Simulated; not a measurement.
# Simulated STM of 1 layer of NaI on W(100), part 2 of 3

Aim: Tersoff-Hamann images and vacuum spectra of 1 layer of NaI on W(100).

Plane-wave DFT, PBE-D3(BJ), built-in PAW (the session's first sound run).

So far, work function, upper face (eV): step 2 (relaxation) 2.53.

## Step 3: Images and spectra

This step: plane-wave DFT, PBE-D3(BJ), built-in PAW; Tersoff-Hamann images.

In the Tersoff-Hamann model the current follows the density of the states between the Fermi level and the bias, at the tip's place. That density is a faint tail, so the mesh is dense, empty bands are added and converged tightly, and narrow windows give the spectrum.

Input file input.yaml:

```yaml
crystal:
  lattice:
    - [4.57498087, 0.0, 0.0]
    - [0.0, 4.57498087, 0.0]
    - [0.0, 0.0, 24.34]
  atoms:
    - { symbol: W, position: [0.0, 0.5, 0.3492193919] }
    - { symbol: W, position: [0.5, 0.0, 0.3492193919] }
    - { symbol: W, position: [0.0, 0.0, 0.4141331142] }
    - { symbol: W, position: [0.5, 0.5, 0.4141331142] }
    - { symbol: W, position: [0.0, 0.5, 0.4809437396] }
    - { symbol: W, position: [0.5, 0.0, 0.4809437396] }
    - { symbol: W, position: [0.0, 0.0, 0.5341145745] }
    - { symbol: W, position: [0.5, 0.5, 0.5388070956] }
    - { symbol: I, position: [0.5, 0.5, 0.6605095006] }
    - { symbol: Na, position: [0.0, 0.0, 0.6613081749] }
kpoints:
  mp_grid: { grid: [14, 14, 1] }
hamiltonian:
  xc: pbe
  dispersion: d3bj
scf:
  occupations: { method: fermi_dirac, width: 0.05 }
  convergence: { dr2_threshold: 1.0e-09 }
  n_extra_bands: 22
efield:
  axis: 3
  dipole_correction: true
  ramp_position: 0.97
  ramp_width: 0.06
output:
  band_densities:
    - { e_range: [-0.05, 0] }
    - { e_range: [-0.4, 0] }
    - { e_range: [-1.2, 0] }
    - { e_range: [0, 0.05] }
    - { e_range: [0, 0.4] }
    - { e_range: [0, 1.2] }
    - { e_range: [-2.0, -1.8] }
    - { e_range: [-1.8, -1.6] }
    - { e_range: [-1.6, -1.4] }
    - { e_range: [-1.4, -1.2] }
    - { e_range: [-1.2, -1.0] }
    - { e_range: [-1.0, -0.8] }
    - { e_range: [-0.8, -0.6] }
    - { e_range: [-0.6, -0.4] }
    - { e_range: [-0.4, -0.2] }
    - { e_range: [-0.2, 0.0] }
    - { e_range: [0.0, 0.2] }
    - { e_range: [0.2, 0.4] }
    - { e_range: [0.4, 0.6] }
    - { e_range: [0.6, 0.8] }
    - { e_range: [0.8, 1.0] }
    - { e_range: [1.0, 1.2] }
    - { e_range: [1.2, 1.4] }
    - { e_range: [1.4, 1.6] }
    - { e_range: [1.6, 1.8] }
    - { e_range: [1.8, 2.0] }
  band_residual_tolerance: 0.0001
  dos: { projected: true, e_range: [-5, 4] }
  write_potential: true
  write_density: true
  volumetric_format: npy
```

On the command line:

```
$ dft run input.yaml --threads 4 --pin off --max-ram 6144MiB --backend cpu --events-out ev --progress --plain --runs-dir out
```

Numbers of over 12 decimals in the logs are rounded to 6 here.

The log of the run:

```text
[...]
Crystal: 10 atoms, lattice volume = 509.447 Å³
Basis set: ecut = 420 eV, 9961 PW (Γ)
Bands: 91, of which v1, the nominal top of the filled ones, is band 69 counted from 1 (68 counted from 0)
Symmetry: 8 space group operations
[...]
k-points: 36 of 196
[...]
SCF iter   1: F=—  HF=-92073.838157 eV  |F-HF|=—  |Δ(HF+E_count)|=         —  Δρ=8.66e-3  dr2=5.46e0  ethr=1.77e-3  p=0.230 e·Å  D=8.15e-2 V/Å  ΔV_dip=-1.98 eV  dr2_dipole=1.23e0  V_vac-E_F(+/−)=2.54/4.52 eV  ⟨swp⟩=8.0  Hψ=13873  notcnv=0  defer=116
[...]
SCF iter  11: F=-92073.594193 eV  HF=-92073.594193 eV  |F-HF|=3.35e-10  |Δ(HF+E_count)|=   3.43e-9  Δρ=2.55e-7  dr2=6.75e-10  ethr=1.00e-12  p=0.184 e·Å  D=6.52e-2 V/Å  ΔV_dip=-1.59 eV  dr2_dipole=1.02e-11  V_vac-E_F(+/−)=2.54/4.13 eV  ⟨swp⟩=19.0  Hψ=15416  notcnv=0
[...]
SCF 1 converged in 11 iterations: F = -92073.594193 eV  dr2 = 6.75e-10
[...]
SCF converged after 11 iterations
Free energy (F): -92073.594193 eV
[...]
Internal energy: -92073.498198 eV  (E = F + TS)
E sigma→0 (E₀):  -92073.546196 eV
Entropy (-TS):   -0.095995 eV (-9.599 meV/atom)
Fermi energy:    4.327614 eV
Dipole field:    D = 0.065211 V/Å  (p = 0.183595 e·Å, saw-weighted, corrected)
Work function:   Φ+ = 2.5440 eV   Φ− = 4.1313 eV
[...]
--- Band table (eV; the first three rows and the last of 36) ---
  k-point 0: bands = [... 65 lower, 4.0028, 4.1155, 4.1155, 4.1568, 4.9960, 5.2814, 5.2814, 5.6932, ... 18 higher]
  k-point 1: bands = [... 65 lower, 3.9898, 4.1264, 4.1392, 4.2603, 4.8421, 5.3142, 5.4884, 5.5510, ... 18 higher]
  k-point 2: bands = [... 65 lower, 4.0337, 4.1554, 4.2460, 4.4459, 4.7996, 5.0638, 5.3360, 5.4657, ... 18 higher]
  k-point 35: bands = [... 65 lower, 3.9225, 3.9225, 3.9376, 4.1553, 4.5328, 4.8104, 5.3189, 5.4597, ... 18 higher]
--- Band densities, each state counted as filled ---
  window                                       electrons  max residual (eV)  cut levels
  e_range: [-0.05, 0]                           0.591837             5.6e-6           0
  e_range: [-0.4, 0]                            6.367347             5.6e-6           0
  e_range: [-1.2, 0]                           12.959184             5.6e-6           0
  e_range: [0, 0.05]                            0.367347             8.4e-6           0
  e_range: [0, 0.4]                             3.316327             4.8e-5           0
  e_range: [0, 1.2]                             9.510204             4.8e-5           0
  e_range: [-2, -1.8]                           1.816327             2.5e-6           0
  e_range: [-1.8, -1.6]                         1.571429             2.2e-6           0
  e_range: [-1.6, -1.4]                         1.959184             2.4e-6           0
  e_range: [-1.4, -1.2]                         1.244898             2.4e-6           0
  e_range: [-1.2, -1]                           1.306122             2.3e-6           0
  e_range: [-1, -0.8]                           1.081633             2.2e-6           0
  e_range: [-0.8, -0.6]                         1.622449             2.4e-6           0
  e_range: [-0.6, -0.4]                         2.581633             2.6e-6           0
  e_range: [-0.4, -0.2]                         3.612245             3.1e-6           0
  e_range: [-0.2, 0]                            2.755102             5.6e-6           0
  e_range: [0, 0.2]                             2.000000             4.6e-5           0
  e_range: [0.2, 0.4]                           1.316327             4.8e-5           0
  e_range: [0.4, 0.6]                           1.683673             4.2e-5           0
  e_range: [0.6, 0.8]                           1.459184             3.5e-5           0
  e_range: [0.8, 1]                             1.765306             3.5e-5           0
  e_range: [1, 1.2]                             1.285714             3.0e-5           0
  e_range: [1.2, 1.4]                           1.336735             3.5e-5           0
  e_range: [1.4, 1.6]                           2.265306             3.4e-5           0
  e_range: [1.6, 1.8]                           2.938776             3.3e-5           0
  e_range: [1.8, 2]                             1.387755             3.3e-5           0
```

Elapsed: 72 s, on 4 threads of Arm Neoverse V1, shared host; peak memory 2.3 GiB; 4.7 min of CPU time.

Numbers from this step:

```yaml
energy_at_zero_smearing: -92073.5462 eV
work_function_upper_face: 2.544 eV
work_function_lower_face: 4.131 eV
dipole_along_the_normal: 0.1836 e·Å
decay_constant_at_minus_0p05_v: 0.7602 Å⁻¹
decay_constant_at_minus_0p4_v: 0.7968 Å⁻¹
decay_constant_at_minus_1p2_v: 0.8293 Å⁻¹
decay_constant_at_plus_0p05_v: 0.8042 Å⁻¹
decay_constant_at_plus_0p4_v: 0.7803 Å⁻¹
decay_constant_at_plus_1p2_v: 0.7251 Å⁻¹
step_between_the_vacuum_levels: -1.587 eV
```

Tip height over the top atom over a1 and a2. Constant current at the density 1.077e-06 e/Å^3, sample bias +0.05 V.

Values in Å, 16 rows by 16 columns:
```
3.48 3.47 3.47 3.47 3.47 3.47 3.46 3.46 3.46 3.46 3.46 3.47 3.47 3.47 3.47 3.47
3.47 3.47 3.48 3.48 3.48 3.48 3.48 3.48 3.48 3.48 3.48 3.48 3.48 3.48 3.48 3.47
3.47 3.47 3.48 3.49 3.50 3.51 3.51 3.51 3.51 3.51 3.51 3.51 3.50 3.49 3.48 3.47
3.46 3.47 3.48 3.50 3.52 3.52 3.53 3.53 3.53 3.53 3.53 3.52 3.52 3.50 3.48 3.47
3.46 3.47 3.48 3.51 3.52 3.54 3.54 3.54 3.54 3.54 3.54 3.54 3.52 3.51 3.48 3.47
3.45 3.46 3.48 3.51 3.53 3.54 3.55 3.55 3.55 3.55 3.55 3.54 3.53 3.51 3.48 3.46
3.45 3.46 3.48 3.51 3.53 3.54 3.55 3.55 3.55 3.55 3.55 3.54 3.53 3.51 3.48 3.46
3.45 3.46 3.48 3.51 3.53 3.54 3.55 3.55 3.55 3.55 3.55 3.54 3.53 3.51 3.48 3.46
3.45 3.46 3.48 3.51 3.53 3.54 3.55 3.55 3.55 3.55 3.55 3.54 3.53 3.51 3.48 3.46
3.45 3.46 3.48 3.51 3.53 3.54 3.55 3.55 3.55 3.55 3.55 3.54 3.53 3.51 3.48 3.46
3.46 3.47 3.48 3.51 3.52 3.54 3.54 3.54 3.54 3.54 3.54 3.54 3.52 3.51 3.48 3.47
3.46 3.47 3.48 3.50 3.52 3.52 3.53 3.53 3.53 3.53 3.53 3.52 3.52 3.50 3.48 3.47
3.47 3.47 3.48 3.49 3.50 3.51 3.51 3.51 3.51 3.51 3.51 3.51 3.50 3.49 3.48 3.47
3.47 3.47 3.48 3.48 3.48 3.48 3.48 3.48 3.48 3.48 3.48 3.48 3.48 3.48 3.48 3.47
3.48 3.47 3.47 3.47 3.47 3.47 3.46 3.46 3.46 3.46 3.46 3.47 3.47 3.47 3.47 3.47
3.48 3.48 3.47 3.47 3.46 3.46 3.45 3.45 3.45 3.45 3.45 3.46 3.46 3.47 3.47 3.48
```
Columns: a1 from 0 to 0.938; rows upwards: a2 from 0 to 0.938.

Tip height over the top atom over a1 and a2. Constant current at the density 3.390e-05 e/Å^3, sample bias +0.4 V.

Ten even steps from '0' (3.37 Å) to '9' (3.57 Å):
```
9998876656678899
9988776555677889
8888766555667888
8877665444566778
7776654333456677
6666543212345666
6655432000234556
5555431000134555
6655432000234556
6666543212345666
7776654333456677
8877665444566778
8888766555667888
9988776555677889
9998876656678899
9998876656678899
```
Columns: a1 from 0 to 0.938; rows upwards: a2 from 0 to 0.938.

Tip height over the top atom over a1 and a2. Constant current at the density 1.253e-04 e/Å^3, sample bias +1.2 V.

Ten even steps from '_' (3.26 Å) to '@' (3.71 Å):
```
@@@@@@%%##**==------==**##%%@@@@
@@@@%%##**++==------==++**##%%@@
%%%%####**++==------==++**####%%
####****++==--::::::--==++****##
****++++==--::::..::::--==++++**
========--::::......::::--======
==------::::..______..::::------
--------::....______....::------
==------::::..______..::::------
========--::::......::::--======
****++++==--::::..::::--==++++**
####****++==--::::::--==++****##
%%%%####**++==------==++**####%%
@@@@%%##**++==------==++**##%%@@
@@@@@@%%##**==------==**##%%@@@@
@@@@@@%%##**====--====**##%%@@@@
```
Columns: a1 from 0 to 0.938; rows upwards: a2 from 0 to 0.938.

Tip height over the top atom over a1 and a2. Constant current at the density 3.985e-06 e/Å^3, sample bias -0.05 V.

Ten even steps from '_' (3.44 Å) to '@' (3.61 Å):
```
@@@@%%##++--..______..--++##%%@@
%%%%##**++--::..__..::--++**##%%
####**++==--::......::--==++**##
++++++====--::......::--====++++
----------::::......::::--------
....::::::::..........::::::::..
____..........................__
______......................____
____..........................__
....::::::::..........::::::::..
----------::::......::::--------
++++++====--::......::--====++++
####**++==--::......::--==++**##
%%%%##**++--::..__..::--++**##%%
@@@@%%##++--..______..--++##%%@@
@@@@%%##++--..______..--++##%%@@
```
Columns: a1 from 0 to 0.938; rows upwards: a2 from 0 to 0.938.

Density over a1 and a2. Constant height 3.5 Å over the top atom, sample bias +0.05 V.

Values in units of 1e-6 e/Å³, 16 rows by 16 columns:
```
1.0 1.0 1.0 1.0 1.0 1.0 1.0 1.0 1.0 1.0 1.0 1.0 1.0 1.0 1.0 1.0
1.0 1.0 1.0 1.0 1.0 1.1 1.1 1.0 1.0 1.0 1.1 1.1 1.0 1.0 1.0 1.0
1.0 1.0 1.0 1.1 1.1 1.1 1.1 1.1 1.1 1.1 1.1 1.1 1.1 1.1 1.0 1.0
1.0 1.0 1.0 1.1 1.1 1.1 1.1 1.1 1.1 1.1 1.1 1.1 1.1 1.1 1.0 1.0
1.0 1.0 1.1 1.1 1.1 1.1 1.2 1.2 1.2 1.2 1.2 1.1 1.1 1.1 1.1 1.0
1.0 1.0 1.1 1.1 1.1 1.2 1.2 1.2 1.2 1.2 1.2 1.2 1.1 1.1 1.1 1.0
1.0 1.0 1.0 1.1 1.1 1.2 1.2 1.2 1.2 1.2 1.2 1.2 1.1 1.1 1.0 1.0
1.0 1.0 1.0 1.1 1.1 1.2 1.2 1.2 1.2 1.2 1.2 1.2 1.1 1.1 1.0 1.0
1.0 1.0 1.0 1.1 1.1 1.2 1.2 1.2 1.2 1.2 1.2 1.2 1.1 1.1 1.0 1.0
1.0 1.0 1.1 1.1 1.1 1.2 1.2 1.2 1.2 1.2 1.2 1.2 1.1 1.1 1.1 1.0
1.0 1.0 1.1 1.1 1.1 1.1 1.2 1.2 1.2 1.2 1.2 1.1 1.1 1.1 1.1 1.0
1.0 1.0 1.0 1.1 1.1 1.1 1.1 1.1 1.1 1.1 1.1 1.1 1.1 1.1 1.0 1.0
1.0 1.0 1.0 1.1 1.1 1.1 1.1 1.1 1.1 1.1 1.1 1.1 1.1 1.1 1.0 1.0
1.0 1.0 1.0 1.0 1.0 1.1 1.1 1.0 1.0 1.0 1.1 1.1 1.0 1.0 1.0 1.0
1.0 1.0 1.0 1.0 1.0 1.0 1.0 1.0 1.0 1.0 1.0 1.0 1.0 1.0 1.0 1.0
1.0 1.0 1.0 1.0 1.0 1.0 1.0 1.0 1.0 1.0 1.0 1.0 1.0 1.0 1.0 1.0
```
Columns: a1 from 0 to 0.938; rows upwards: a2 from 0 to 0.938.

The local density of states 4 A over the top atom by energy, zero at the Fermi level; values in e/(Å³ eV):

```csv
energy (eV),mean over the cell,over I (atom 9),over Na (atom 10)
-1.90,1.7e-6,2.8e-6,9.4e-7
-1.70,1.6e-6,3.2e-6,8.8e-7
-1.50,2.4e-6,4.4e-6,1.5e-6
-1.30,3.3e-6,6.2e-6,2.0e-6
-1.10,2.5e-6,3.9e-6,1.9e-6
-0.90,2.8e-6,3.1e-6,2.3e-6
-0.70,4.5e-6,7.1e-6,3.4e-6
-0.50,1.3e-5,1.5e-5,1.1e-5
-0.30,8.8e-5,9.7e-5,8.5e-5
-0.10,5.3e-5,6.1e-5,5.1e-5
-0.03,3.8e-5,3.5e-5,4.3e-5
0.03,9.7e-6,1.0e-5,9.6e-6
0.10,4.2e-5,3.7e-5,4.7e-5
0.30,3.6e-5,3.1e-5,3.9e-5
0.50,6.0e-5,4.8e-5,6.4e-5
0.70,4.0e-5,4.0e-5,5.2e-5
0.90,4.0e-5,2.0e-5,8.5e-5
1.10,8.6e-5,6.8e-5,1.1e-4
1.30,0.00162,0.00154,0.00172
1.50,0.00533,0.00513,0.00562
1.70,0.00397,0.00391,0.00416
1.90,0.00145,0.00144,0.00153
```

States from 0 to 0.05 eV. Planar mean of the window's density against height over the top atom:

```csv
height over the top atom (Å),planar mean of the window's density (e/Å³)
1.50,4.1e-5
1.75,2.4e-5
2.00,1.5e-5
2.25,9.2e-6
2.50,5.8e-6
2.75,3.7e-6
3.00,2.4e-6
3.25,1.6e-6
3.50,1.1e-6
3.75,7.2e-7
4.00,4.8e-7
4.25,3.2e-7
4.50,2.2e-7
4.75,1.4e-7
5.00,9.7e-8
5.25,6.4e-8
5.50,4.2e-8
5.75,2.8e-8
6.00,1.8e-8
6.25,1.2e-8
6.50,7.4e-9
6.75,4.6e-9
```

Projected DOS per atom over height of the atomic layer and energy from the Fermi level. Layers: W2 W2 W2 W2 NaI from below.

Ten even steps from '0' (0.03 states/eV) to '9' (2.85 states/eV), each cell a mean:
```
37541
34641
35540
33320
73221
32110
42131
41130
72160
93280
51130
31220
43340
33230
43430
56760
13310
24422
44435
12324
12315
12325
```
Columns: height of the atomic layer (Å) from 8.5 to 16.1 (not evenly spaced); rows upwards: energy from the Fermi level (eV) from -4.97 to 3.15.

Band density in the ca plane at fractional y = 0.000, with atoms of W and Na within 0.2 Å of it.

Ten steps, logarithmic in the rise over the least value, from '0' (0.00 × 1e-2 Å⁻³) to '9' (1.79 × 1e-2 Å⁻³), each cell a mean:
```
11112346767754479999753211210000000000000000
12333356766643579889754321000000000000000000
23455466654432577656653221111000000000000000
24577677643455576544443211111000000000000000
23689898633467676433321111110000000000000000
23478887532356665322111000000000000000000000
23589898533467665322221100010000000000000000
24688788643466676434332111110000000000000000
23566567643443577555543211111000000000000000
12344456655532578668754321001000000000000000
11222356767753579999754211100000000000000000
11111346666764468998643212210000000000000000
```
Columns run along c (16.0 Å, from fractional 0.27 to 0.93 of the cell), rows up along a (4.6 Å). Atoms in or near the plane, at fractional coordinates: W at (0.35, 0.50), W at (0.41, 0.00), W at (0.48, 0.50), W at (0.53, 0.00), Na at (0.66, 0.00).

Band density in the ca plane at fractional y = 0.000, with atoms of W and Na within 0.2 Å of it.

Ten steps, logarithmic in the rise over the least value, from '0' (0.00 Å⁻³) to '9' (0.21 Å⁻³), each cell a mean:
```
34567778656899998764323101000000000000000000
45677777535799998654310011000000000000000000
66777544335787776543211111000000000000000000
88886433556776544432211110000000000000000000
99986433676765433322111110000000000000000000
88886423566653322221100000000000000000000000
99986423576664332221100000000000000000000000
99986433576775443332111110000000000000000000
77776544445777655543211110000000000000000000
55677666435788887654311011000000000000000000
34578778645899998764311001000000000000000000
34567777656899898765334211000000000000000000
```
Columns run along c (16.0 Å, from fractional 0.33 to 0.99 of the cell), rows up along a (4.6 Å). Atoms in or near the plane, at fractional coordinates: W at (0.35, 0.50), W at (0.41, 0.00), W at (0.48, 0.50), W at (0.53, 0.00), Na at (0.66, 0.00).

Band density in the ca plane at fractional y = 0.000, with atoms of W and Na within 0.2 Å of it.

Ten steps, logarithmic in the rise over the least value, from '0' (0.00 Å⁻³) to '9' (0.35 Å⁻³), each cell a mean:
```
45667888656899998754212100000000000000000000
56678877545799997654210000000000000000000000
67777665545788876543210000000000000000000000
89987655566777665432110000000000000000000000
99997644687776554322100000000000000000000000
99997644677765544321100000000000000000000000
99997644687765554321100000000000000000000000
99997545677776654432110000000000000000000000
78887655556777765443211000000000000000000000
66777776545789987643210000000000000000000000
55678888645799998654211000000000000000000000
45667778656899898754223100000000000000000000
```
Columns run along c (16.0 Å, from fractional 0.33 to 0.99 of the cell), rows up along a (4.6 Å). Atoms in or near the plane, at fractional coordinates: W at (0.35, 0.50), W at (0.41, 0.00), W at (0.48, 0.50), W at (0.53, 0.00), Na at (0.66, 0.00).

By hand: a state at energy E under a flat barrier decays with κ = 0.512 √(barrier in eV) Å⁻¹. For the window at +0.05 V the mean barrier is 2.54 − (+0.03) = 2.52 eV, so κ = 0.81 Å⁻¹ for states at the zone centre; the fit gives 0.80 Å⁻¹. The two agree.

Over the biases and setpoints the corrugation runs from 0.10 to 0.45 Å.

(Continued in part 3 of 3.)

[Logs are printed without paths, hosts, clocks, repeated set-up lines and the standing remarks that a program may print on its own settings, such as how far it seeks lower states.]

[Hosts, paths, dates, database ids (printed as entryN), source tags and the programs' standing remarks are cut or masked in the printed files.]
